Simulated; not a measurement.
# Lattice dynamics of LaYN2 (built on the sites of a database entry of LaN)

The cell of LaYN2 (built on the sites of a database entry of LaN) is at rest. What are its phonons? After the zone centre comes a 2×2×2 q mesh on a 6×6×6 k mesh.

Main program and level: unnamed code; DFT PBEsol, scalar-relativistic, plane waves, PAW.

The structure was built from a prototype and need not be the compound's stable phase.

## Step 1: The structure

Symmetry: P4mm, No. 99, tetragonal system. Conventional cell: a = 4.314 Å, b = 4.314 Å, c = 3.551 Å, α = 90.00°, β = 90.00°, γ = 90.00°. Nearest to La lie 4 N at 2.41 Å. Y has 4 N at 2.29 Å nearest. Nearest to N lie 2 Y at 2.29 Å and 2 La at 2.41 Å. Farther neighbours and most contacts between anions are not listed.

As a file:

```
La Y N
1.0
     4.31431    0.00000    0.00000
     0.00000    4.31431    0.00000
     0.00000    0.00000    3.55122
La Y N
1 1 2
Direct
  0.50000 0.00000 0.27975
  0.00000 0.50000 0.76287
  0.50000 0.50000 0.97869
  0.00000 0.00000 0.97869
```

## Step 2: Linear response at the zone centre

The cell comes from relaxations at this level that are not shown. The zone centre comes first: it holds the modes that light can see, as far as symmetry allows. The response to a homogeneous field gives the Born charges and the dielectric tensor, and its change with displacement the Raman tensors.

The input, input.yaml:

```yaml
crystal:
  lattice:
    - [4.314313782, 0.0, 0.0]
    - [0.0, 4.314313782, 0.0]
    - [0.0, 0.0, 3.5512200947]
  atoms:
    - { symbol: La, position: [0.5, 0.0, 0.2797470741] }
    - { symbol: "Y", position: [0.0, 0.5, 0.7628657934] }
    - { symbol: "N", position: [0.5, 0.5, -0.0213064337] }
    - { symbol: "N", position: [0.0, 0.0, -0.0213064337] }
kpoints:
  mp_grid: { grid: [6, 6, 6] }
hamiltonian:
  xc: pbesol
scf:
  occupations: { method: fixed }
output:
  eigenvalues: true
phonons:
  method: dfpt
  dielectric: true
  rigid_motions: translations
  raman: true
```

Command:

```bash
dft run input.yaml --threads 8 --pin off --max-ram 14336MiB --backend cpu --events-out ev --progress --plain --runs-dir out
```

Numbers of over 12 decimals in the logs are rounded to 6 here.

What it wrote:

```text
Engine: dft, aarch64-unknown-linux-gnu
Pseudopotentials: kind: paw
Pseudopotential: La, paw, valence charge 11, recommended cutoff 420 eV (normal), La.paw
Pseudopotential: Y, paw, valence charge 11, recommended cutoff 420 eV (normal), Y.paw
Pseudopotential: N, paw, valence charge 5, recommended cutoff 420 eV (normal), N.paw
Functional definition: PBEsol
  exchange = pbesol_x
  correlation = pbesol_c
Crystal: 4 atoms, lattice volume = 66.100 Å³
Basis set: ecut = 420 eV, 1283 PW (Γ), exchange–correlation on 60×60×48 points (8 copies of the dense FFT grid, shifted against one another)
Bands: 20, of which v1, the nominal top of the filled ones, is band 16 counted from 1 (15 counted from 0)
Symmetry: 8 space group operations
k-points: 112 of 216 (irreducible under 1 space group operation, time reversal used)
Non-local potential: La, projectors of the file, l = 0: 3, l = 1: 2, l = 2: 2, l = 3: 3
Non-local potential: Y, projectors of the file, l = 0: 3, l = 1: 2, l = 2: 2, l = 3: 1
Non-local potential: N, projectors of the file, l = 0: 2, l = 1: 2, l = 2: 1
PAW form: soft (Blöchl's): semilocal exchange-correlation on the pseudo side does not see the compensation charge
PAW frozen core: La, regenerated for the run's functional, and the local potential with it (the file was generated under x = pbe(κ = 0.804, μ = 0.219515), c = pbe(β = 0.066725))
PAW frozen core: Y, regenerated for the run's functional, and the local potential with it (the file was generated under x = pbe(κ = 0.804, μ = 0.219515), c = pbe(β = 0.066725))
PAW frozen core: N, regenerated for the run's functional, and the local potential with it (the file was generated under x = pbe(κ = 0.804, μ = 0.219515), c = pbe(β = 0.066725))
PAW one-centre angular grid: La, 590 points (default); XC on 64 Gauss nodes
PAW one-centre angular grid: Y, 590 points (default); XC on 64 Gauss nodes
PAW one-centre angular grid: N, 110 points (default); XC on 64 Gauss nodes
Initial density: superposition of atomic densities (neutral atoms: chi_scale 0, normalization atom), corrected by the library's trained network
Initial wavefunctions: pseudopotential atomic-orbital guess
Functional: x = pbesol(κ = 0.804, μ = 0.123457), c = pbesol(β = 0.046)
SCF iter   1: F=—  HF=-10718.523524 eV  |F-HF|=—  |Δ(HF+E_count)|=         —  Δρ=1.21e-2  dr2=1.07e-1  ethr=1.77e-3  ⟨swp⟩=4.2  Hψ=8627  notcnv=0  defer=182
preconditioner: auto → Resta (q_TF=auto, 2.418 Å⁻¹)  ε∞=4.4  [insulator: Δε(μ)=0.965 eV  Ē_g=13.081 eV  n_scr=18 (ndim 8)  ℏωp=24.2 eV  f_vac=0.000  ε∞_Penn≈4.4]
SCF iter   2: F=—  HF=-10718.506256 eV  |F-HF|=—  |Δ(HF+E_count)|=   1.73e-2  Δρ=4.83e-3  dr2=1.70e-2  ethr=3.33e-4  ⟨swp⟩=2.4  Hψ=4390  notcnv=0  defer=222
SCF iter   3: F=—  HF=-10718.503270 eV  |F-HF|=—  |Δ(HF+E_count)|=   2.99e-3  Δρ=2.13e-3  dr2=2.77e-3  ethr=5.31e-5  ⟨swp⟩=2.0  Hψ=3818  notcnv=0  defer=220
SCF iter   4: F=—  HF=-10718.502867 eV  |F-HF|=—  |Δ(HF+E_count)|=   4.03e-4  Δρ=3.22e-4  dr2=9.92e-5  ethr=8.66e-6  ⟨swp⟩=2.5  Hψ=3746  notcnv=0  defer=224
SCF iter   5: F=—  HF=-10718.502864 eV  |F-HF|=—  |Δ(HF+E_count)|=   2.43e-6  Δρ=6.77e-5  dr2=3.26e-6  ethr=3.10e-7  ⟨swp⟩=2.1  Hψ=3543  notcnv=0  defer=217
SCF iter   6: F=—  HF=-10718.502866 eV  |F-HF|=—  |Δ(HF+E_count)|=   1.77e-6  Δρ=1.43e-5  dr2=1.11e-7  ethr=1.02e-8  ⟨swp⟩=2.8  Hψ=4177  notcnv=0  defer=52
SCF iter   7: F=—  HF=-10718.502866 eV  |F-HF|=—  |Δ(HF+E_count)|=   4.52e-8  Δρ=1.75e-6  dr2=1.40e-9  ethr=3.48e-10  ⟨swp⟩=2.2  Hψ=3584  notcnv=0  defer=52
SCF iter   8: F=-10718.502866 eV  HF=-10718.502866 eV  |F-HF|=2.36e-11  |Δ(HF+E_count)|=  7.60e-10  Δρ=3.39e-7  dr2=4.93e-11  ethr=1.00e-12  ⟨swp⟩=10.6  Hψ=14991  notcnv=0
SCF 1 converged in 8 iterations: F = -10718.502866 eV  dr2 = 4.93e-11
  greatest PAW one-centre occupation: 0.993 electrons in one spin orbital (limit 2), on the Y atom at site 1 (counted from 0), in its partial waves of l = 0
DFPT response loops at Γ: preconditioner auto → Resta (q_TF=auto, 2.418 Å⁻¹)  ε∞=7.6 (no band partly filled); β = 1.00, the filter's whole step (`scf.mixing.beta` (0.50) is not read by the response loops at its default; to damp them type it under 1.00, their step now; it binds the ground state too); Broyden in place of MSR1
── the response to a field inside a basis, on 10×10×12 k-points: an SCF that follows is theirs, and a resumed run solves both again ──
Bands: 17, of which v1, the nominal top of the filled ones, is band 16 counted from 1 (15 counted from 0)
k-points: 90
Initial density: handed on by an earlier stage of this run
Initial wavefunctions: pseudopotential atomic-orbital guess (no wavefunctions were taken with the density)
Eigensolver: Dense (90 Hₖ)
SCF iter   1: F=—  HF=-10718.503445 eV  |F-HF|=—  |Δ(HF+E_count)|=         —  Δρ=2.57e-4  dr2=6.60e-6  ethr=1.00e-1
preconditioner: auto → Resta (q_TF=auto, 2.418 Å⁻¹)  ε∞=4.8  [insulator: Δε(μ)=1.159 eV  Ē_g=12.366 eV  n_scr=18 (ndim 8)  ℏωp=24.2 eV  f_vac=0.000  ε∞_Penn≈4.8]
SCF iter   2: F=—  HF=-10718.503450 eV  |F-HF|=—  |Δ(HF+E_count)|=   5.48e-6  Δρ=1.29e-4  dr2=2.57e-6  ethr=2.06e-8
SCF iter   3: F=—  HF=-10718.503452 eV  |F-HF|=—  |Δ(HF+E_count)|=   1.89e-6  Δρ=5.32e-5  dr2=4.29e-7  ethr=8.05e-9
SCF iter   4: F=—  HF=-10718.503452 eV  |F-HF|=—  |Δ(HF+E_count)|=   2.72e-7  Δρ=2.90e-6  dr2=2.53e-9  ethr=1.34e-9
SCF iter   5: F=-10718.503452 eV  HF=-10718.503452 eV  |F-HF|=3.82e-11  |Δ(HF+E_count)|=   1.89e-9  Δρ=4.27e-7  dr2=9.96e-11  ethr=7.92e-12
SCF 1 converged in 5 iterations: F = -10718.503452 eV  dr2 = 9.96e-11
DFPT response loops at Γ: preconditioner auto → Resta (q_TF=auto, 2.418 Å⁻¹)  ε∞=7.2 (no band partly filled); β = 1.00, the filter's whole step (`scf.mixing.beta` (0.50) is not read by the response loops at its default; to damp them type it under 1.00, their step now; it binds the ground state too); Broyden in place of MSR1
DFPT response loops at Γ: mixed as the last ones told, above
WARN: field response: ε∞ stands inside a basis, on 10×10×12 points; the force constants stand on the 6×6×6 k-mesh, whose period is 10.76 times the interband length at k = (0.0000, 0.0000, 0.0000), direct gap 1.413 eV, under 14: take them and everything formed from them as unconverged, and compare with a denser kpoints.mp_grid
SCF converged after 8 iterations
Free energy (F): -10718.502866 eV
Harris-Foulkes:  -10718.502866 eV  (|F-HF|=2.36e-11)
Internal energy: -10718.502866 eV  (E = F + TS)
E sigma→0 (E₀):  -10718.502866 eV
Fermi energy:    12.013546 eV
--- Per-component energies (eV) ---
  E_band       = -46.784017
  E_kinetic    = 760.817309
  E_local      = -1099.832854  (includes V_loc(G=0)·N_el)
  E_nonlocal   = 241.495113
  E_hartree    = 355.174799
  E_xc         = -432.474558
  E_vxc        = -501.905835  (∫ρ·V_xc dr)
  E_paw        = -8347.057321  (= ΣΔE_a)
  E_vpaw       = -157.707489  (= ΣTr[D̂ρ^β])
  E_aug_tail   = 0.000178  (compensation charges beyond the density's cutoff)
  E_ewald      = -2197.000011
  E_core_change = 0.374480  (= ΣΔE_core)
  E_smearing   = -0.000000  (= −TS)
  E_closure    = 0.000000  (closes the sum)
  Σ components = -10718.502866   (vs F -10718.502866, Δ=0.00e0)
--- Band table (eV; the first three rows and the last of 112) ---
  k-point 0: bands = [... 12 lower, 10.4481, 10.9162, 11.8048, 11.8048, 13.2181, 13.5587, 15.2424, 15.3775]
  k-point 1: bands = [... 12 lower, 10.1852, 10.2676, 11.5020, 11.5020, 13.6959, 13.7697, 15.4825, 15.7655]
  k-point 2: bands = [... 12 lower, 9.6896, 9.6896, 10.9928, 10.9928, 14.3092, 15.0041, 16.1071, 16.1580]
  k-point 111: bands = [... 12 lower, 10.3457, 10.4424, 10.4825, 10.9445, 13.6679, 15.1786, 15.1786, 15.8434]
--- Phonons (Γ-DFPT): 7 representative perturbations + reference, on 112 of 216 k-points (Σ response iterations 21) ---
  k mesh reduced under 1 symmetry operation, with k and −k counted as one. Each operation leaves every solved perturbation unchanged. A smaller set is not considered because the run solves the response to a homogeneous field
  ASR residual: 2.305e-4 → 0.000e0 eV/Å²; symmetrization residual: 1.164e-6 eV/Å²
  ASR residual per site (eV/Å²): 1.12e-4 2.31e-4 4.86e-5 4.86e-5
  Γ frequencies (cm⁻¹): 0.00 0.00 0.00 174.36 186.75 186.75 200.25 314.49 314.49 353.96 474.10 474.10
  ε∞ (high-frequency dielectric tensor):
       11.558116     0.000000    -0.000000
        0.000000    11.558116     0.000000
       -0.000000     0.000000     7.466947
  ε⁰ (static dielectric tensor: ions relaxed, cell fixed):
       37.782823    -0.000000    -0.000000
       -0.000000    37.782823     0.000000
       -0.000000     0.000000    13.081498
  ε⁰ − ε∞ (ionic part):
       26.224707    -0.000000    -0.000000
       -0.000000    26.224707     0.000000
       -0.000000     0.000000     5.614551
  softest optical mode at Γ: 174.36 cm⁻¹; the repairs (sum rule, projections) moved no ω² at Γ by more than (1.10 cm⁻¹)²
  Born effective charges Z* (e; rows j = field, columns β = displacement):
    site 0:
         4.38878    0.00000   -0.00000
         0.00000    4.38878    0.00000
        -0.00000    0.00000    2.79594
    site 1:
         4.92047    0.00000   -0.00000
         0.00000    4.92047    0.00000
        -0.00000    0.00000    2.03678
    site 2:
        -4.62617    0.00000    0.00000
         0.00000   -4.68308    0.00000
         0.00000    0.00000   -2.41636
    site 3:
        -4.68308    0.00000   -0.00000
         0.00000   -4.62617    0.00000
        -0.00000    0.00000   -2.41636
  Z* charge neutrality: 2.019e-3 e pre-enforcement
  solved inside a basis spanned on kpoints, on 10×10×12 k-points transformed towards the longest dipole: ε∞ is read to err by 3.7e-2, Z* by 1.7e-2 e (field_mesh: kpoints solves on kpoints); Z* is corrected for what the basis lacks
  Raman tensors (in the event stream and the table raman_tensors.tsv): an entry may err by 5.4e0 Å², one of the second-order susceptibility by 2.3e1 pm/V (basis, points and sum rule); their sum over the sites missed zero by 6.290e-4 Å² ahead of its enforcement
  optical modes at Γ without the LO–TO term, one row a degenerate level:
      ω (cm⁻¹)  modes    IR ((D/Å)²/amu)  static Raman (Å⁴/amu)  depolarisation
        174.36      1             0.0612                57.8103           0.733
        186.75      2             0.1074                 9.1762           0.750
        200.25      1             0.0000                64.5053           0.750
        314.49      2           159.5641                90.3708           0.750
        353.96      1            21.5477               350.0183           0.015
        474.10      2             2.0376               276.3544           0.750
  optical modes at Γ + LO–TO along q̂ = [1.0000, 0.0000, 0.0000]:
      ω (cm⁻¹)  modes    IR ((D/Å)²/amu)  static Raman (Å⁴/amu)  depolarisation
        174.36      1             0.0612                57.8103           0.733
        186.75      1             0.0537                 4.5881           0.750
        186.84      1             0.0027                 3.6977           0.750
        200.25      1             0.0000                64.5053           0.750
        314.49      1            79.7821                45.1854           0.750
        353.96      1            21.5477               350.0183           0.015
        470.43      1             1.4237               118.8455           0.750
        474.10      1             1.0188               138.1772           0.750
        572.76      1            79.4281               151.4548           0.750
  optical modes at Γ + LO–TO along q̂ = [0.0000, 1.0000, 0.0000]:
      ω (cm⁻¹)  modes    IR ((D/Å)²/amu)  static Raman (Å⁴/amu)  depolarisation
        174.36      1             0.0612                57.8103           0.733
        186.75      1             0.0537                 4.5881           0.750
        186.84      1             0.0027                 3.6977           0.750
        200.25      1             0.0000                64.5053           0.750
        314.49      1            79.7821                45.1854           0.750
        353.96      1            21.5477               350.0183           0.015
        470.43      1             1.4237               118.8455           0.750
        474.10      1             1.0188               138.1772           0.750
        572.76      1            79.4281               151.4548           0.750
  optical modes at Γ + LO–TO along q̂ = [0.0000, 0.0000, 1.0000]:
      ω (cm⁻¹)  modes    IR ((D/Å)²/amu)  static Raman (Å⁴/amu)  depolarisation
        174.74      1             0.0156                57.0938           0.729
        186.75      2             0.1074                 9.1762           0.750
        200.25      1             0.0000                64.5053           0.750
        314.49      2           159.5641                90.3708           0.750
        467.47      1            21.5933              1139.5468           0.030
        474.10      2             2.0376               276.3544           0.750
```

Run time: 2.3 min. Hardware: 8 threads of Arm Neoverse V1, shared host; peak memory 1.9 GiB.

A gap read on the k-mesh alone can miss the band edges.

Numbers from this step:

| Item | Value |
| --- | --- |
| gap on the k-mesh | 1.038 eV |
| volume per atom | 16.52 Å³ |
| sum-rule residual before enforcement | 2.31e-4 eV/Å² |
| miss of the charge sum rule | 0.002019 e |
| estimated error of the dielectric tensor | 0.03658 |
| estimated error of the Born charges | 0.01697 e |
| point group | 4mm |
| highest optical mode at the zone centre (no LO-TO term) | 474.1 cm⁻¹ |
| lowest optical zone-centre mode | 174.4 cm⁻¹ |
| mean high-frequency dielectric constant | 10.19 |
| largest Born charge (third of the trace) | 3.959 e |
| mean static dielectric constant | 29.55 |
| top of the zone-centre spectrum with the field | 572.8 cm⁻¹ |

Without the LO-TO term. Patterns of degenerate modes are one choice out of their space. Modes at Γ, with each element's share of the kinetic energy:

| mode | frequency (cm⁻¹) | symmetry | La % | Y % | N % |
| --- | --- | --- | --- | --- | --- |
| 1 | 0.0 | acoustic | 54 | 35 | 11 |
| 2 | 0.0 | acoustic | 54 | 35 | 11 |
| 3 | 0.0 | acoustic | 54 | 35 | 11 |
| 4 | 174.4 | A1 | 41 | 58 | 0 |
| 5 | 186.8 | E | 42 | 56 | 1 |
| 6 | 186.8 | E | 42 | 56 | 1 |
| 7 | 200.2 | B1 | 0 | 0 | 100 |
| 8 | 314.5 | E | 3 | 9 | 88 |
| 9 | 314.5 | E | 3 | 9 | 88 |
| 10 | 354.0 | A1 | 4 | 7 | 89 |
| 11 | 474.1 | E | 0 | 0 | 100 |
| 12 | 474.1 | E | 0 | 0 | 100 |

Displacements in mode 4 (174.4 cm⁻¹), the largest set to 1:
```
La1  0.00  0.00 -0.67
Y2   0.00  0.00  1.00
N3   0.00  0.00  0.16
N4   0.00  0.00  0.16
```

Displacements in mode 11 (474.1 cm⁻¹), the largest set to 1:
```
La1  0.00 -0.01  0.00
Y2   0.00 -0.02  0.00
N3   0.00 -0.80  0.00
N4   0.00  1.00  0.00
```

Optical modes at the zone centre, without and with the macroscopic field of the longitudinal modes; each column is sorted by frequency, so a row need not hold one and the same mode. Modes with and without the field, by row:

| rank among optical modes | no field (cm⁻¹) | q along (1, 0, 0) (cm⁻¹) | q along (0, 0, 1) (cm⁻¹) |
| --- | --- | --- | --- |
| 1 | 174.4 | 174.4 | 174.7 |
| 2 | 186.8 | 186.8 | 186.8 |
| 3 | 186.8 | 186.8 | 186.8 |
| 4 | 200.2 | 200.2 | 200.2 |
| 5 | 314.5 | 314.5 | 314.5 |
| 6 | 314.5 | 354 | 314.5 |
| 7 | 354 | 470.4 | 467.5 |
| 8 | 474.1 | 474.1 | 474.1 |
| 9 | 474.1 | 572.8 | 474.1 |

Born charge (rows field, columns displacement) (e), principal values of the symmetric part by kind of site:

| atom | atoms with these values | low | middle | high | mean |
| --- | --- | --- | --- | --- | --- |
| La1 | 1 | 2.80 | 4.39 | 4.39 | 3.86 |
| Y2 | 1 | 2.04 | 4.92 | 4.92 | 3.96 |
| N3 | 2 | -4.68 | -4.63 | -2.42 | -3.91 |

In full for La1:

```
4.39 0.00 0.00
0.00 4.39 0.00
0.00 0.00 2.80
```

High-frequency dielectric tensor:

```
11.56  0.00  0.00
 0.00 11.56  0.00
 0.00  0.00  7.47
```

Static dielectric tensor (ions relaxed, fixed cell):

```
37.78  0.00  0.00
 0.00 37.78  0.00
 0.00  0.00 13.08
```

Transverse modes. Infrared lines, with heights relative to the strongest:

| position (cm⁻¹) | label | relative intensity |
| --- | --- | --- |
| 174 | A1 | 0.0 |
| 187 | E | 0.1 |
| 200 | B1 | 0.0 |
| 314 | E | 100 |
| 354 | A1 | 14 |
| 474 | E | 1.3 |

Activity x (w_L - w)^4 (n + 1)/w, 532 nm, 300 K; the tensors are static ones, while 532 nm light lies above the computed direct gap, where resonance would change the heights; modes without the macroscopic field alone. Raman lines, with heights relative to the strongest:

| position (cm⁻¹) | label | relative intensity |
| --- | --- | --- |
| 174 | A1 | 50 |
| 187 | E | 7.1 |
| 200 | B1 | 45 |
| 314 | E | 31 |
| 354 | A1 | 100 |
| 474 | E | 52 |

Static second-order susceptibility (pm/V), twice the coefficient d of second-harmonic generation. Second order susceptibility, by row:

| field along | xx | yy | zz | yz | xz | xy |
| --- | --- | --- | --- | --- | --- | --- |
| x | 0 | 0 | 0 | 0 | -75.57 | 0 |
| y | 0 | 0 | 0 | -75.57 | 0 | 0 |
| z | -75.57 | -75.57 | -19.48 | 0 | 0 | 0 |

Before it was imposed, the acoustic sum rule was missed by 2.3e-4 eV/Å² and the charge sum rule by 0.0020 e. Small misses are needed for a sound result but don't prove that mesh and cutoff are converged. The lowest optical mode is real, 174 cm⁻¹.

The log warns of the k mesh: “the force constants stand on the 6×6×6 k-mesh, whose period is 10.76 times the interband length at k = (0.0000, 0.0000, 0.0000), direct gap 1.413 eV, under 14: take them and everything formed from them as unconverged”.

[end of part 1 of 2]

[Logs are printed without paths, hosts, clocks, repeated set-up lines and the standing remarks that a program may print on its own settings, such as how far it seeks lower states.]

[Hosts, paths, dates, database ids (printed as entryN), source tags and the programs' standing remarks are cut or masked in the printed files.]
